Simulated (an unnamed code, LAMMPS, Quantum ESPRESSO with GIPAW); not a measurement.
# From 17O NMR to local structure in Si7B2Li2O18

The model is a borosilicate glass of 29 atoms, Si7B2Li2O18, relaxed by DFT. Its 17O parameters were calculated by GIPAW (PBE, shifts against liquid water), field gradients by PAW.

Simulated spectrum: 17O fast MAS, 23.5 T (135.7 MHz), central transition to second order, lines broadened by 8 ppm; rigid lattice, with dipolar and J couplings and satellite transitions left out.

δ (ppm), intensity and a bar:
```
    120.9       0.00 
    116.5       0.00 
    112.1       0.00 
    107.7       0.00 
    103.3       0.00 
     98.9       0.00 
     94.5       0.01 
     90.1       0.02 #
     85.7       0.10 ###
     81.3       0.17 #####
     77.0       0.11 ###
     72.6       0.09 ###
     68.2       0.21 ######
     63.8       0.34 ##########
     59.4       0.41 ############
     57.9       0.42 ############
     55.0       0.39 ############
     50.6       0.35 ###########
     46.2       0.49 ###############
     41.8       0.82 #########################
     37.4       1.00 ##############################
     36.7       1.00 ##############################
     33.0       0.96 #############################
     28.6       0.77 #######################
     24.2       0.51 ###############
     19.8       0.32 ##########
     15.4       0.17 #####
     11.1       0.07 ##
      6.7       0.03 #
      2.3       0.02 #
     -2.1       0.01 
     -6.5       0.00 
    -10.9       0.00 
    -15.3       0.00 
    -19.7       0.00 
    -24.1       0.00 
    -28.5       0.00 
    -32.5       0.00
```

Well-separated maxima, weaker and overlapping ones left out (ppm: height): 81.3: 0.17, 57.9: 0.42, 36.7: 1.00.

```csv
line,δ_iso (ppm),span on the shift scale (ppm),|C_Q| (MHz),η_Q
1,85.8,185.7,3.44,0.58
2,73.9,87.0,5.94,0.36
3,70.7,95.0,5.88,0.58
4,70.4,62.0,5.58,0.17
5,67.0,81.6,5.84,0.39
6,62.6,101.4,6.46,0.74
7,51.8,56.6,5.92,0.30
8,48.4,54.5,5.53,0.57
9,47.7,67.8,5.96,0.22
10,46.7,70.2,6.28,0.14
11,45.5,61.8,5.88,0.18
12,45.4,50.3,5.53,0.49
13,45.4,63.2,5.94,0.34
14,42.6,59.3,2.85,0.51
15,40.9,77.7,6.75,0.11
16,40.1,62.8,6.04,0.30
17,39.6,58.4,5.71,0.39
18,38.2,82.0,6.59,0.04
```

Which structural unit stands behind each line?

In the model: non-bridging B-O: line 1; bridging B-O-Si: lines 2, 3, 4, 5, 6; bridging Si-O-Si: lines 7, 8, 9, 10, 11, 12, 13, 15, 16, 17, 18; non-bridging Si-O: line 14. The classes stand apart in shift or in quadrupolar coupling.

```csv
atom,surroundings,further,mean bond (Å),bridge angle (°),δ_iso (ppm)
O16,non-bridging B-O,near 2 Li,1.329,-,85.8
O25,bridging B-O-Si,-,1.511,136,73.9
O17,bridging B-O-Si,near 1 Li,1.526,136,70.7
O19,bridging B-O-Si,-,1.521,122,70.4
O26,bridging B-O-Si,-,1.523,130,67.0
O21,bridging B-O-Si,-,1.502,137,62.6
O20,bridging Si-O-Si,near 1 Li,1.652,134,51.8
O12,bridging Si-O-Si,near 1 Li,1.653,124,48.4
O23,bridging Si-O-Si,-,1.625,145,47.7
O29,bridging Si-O-Si,-,1.628,150,46.7
O24,bridging Si-O-Si,-,1.625,141,45.5
O18,bridging Si-O-Si,-,1.636,126,45.4
O14,bridging Si-O-Si,-,1.636,139,45.4
O28,non-bridging Si-O,near 2 Li,1.582,-,42.6
O22,bridging Si-O-Si,-,1.616,178,40.9
O13,bridging Si-O-Si,-,1.640,139,40.1
O27,bridging Si-O-Si,-,1.636,127,39.6
O15,bridging Si-O-Si,-,1.624,160,38.2
```

Non-bridging oxygens have smaller couplings than bridging ones (mean P_Q 3.3 against 6.1 MHz), as their bonds to the modifiers are more ionic. The shares of structural units belong to this one small cell, cooled at 100 K/ps, and are not those of a real glass. In tests on four oxide crystals this set-up gave field gradients 4 to 9 % above those of a second PAW code at oxygen, and 6 % below at Al in corundum. The k mesh (2×2×2, shifted) is coarse and was not converged for this cell. The reference line of 17O has a scatter of 5.0 ppm.

Measured cost of this study's runs, whether or not they are used above (PBE, Li2Si7B2O18, 29 atoms, k-mesh 2×2×2), on shared hosts:

| program | run | cutoff | hardware | wall time |
| --- | --- | --- | --- | --- |
| unnamed code | SCF and fields at the nuclei | 420 eV | 4 threads of Arm Neoverse V1 | 11 s |

Each time is that of one step. Some steps read the files of earlier runs, which need not all be listed here.

[Logs are printed without paths, hosts, clocks, repeated set-up lines and the standing remarks that a program may print on its own settings, such as how far it seeks lower states.]

[Hosts, paths, dates, database ids (printed as entryN), source tags and the programs' standing remarks are cut or masked in the printed files.]

[Where a shifted k mesh is named, it is that of the shielding runs; field gradients and relaxations by the unnamed code can have run on the unshifted mesh.]

[This study's Quantum ESPRESSO runs used a patched development version (8.0dev).]
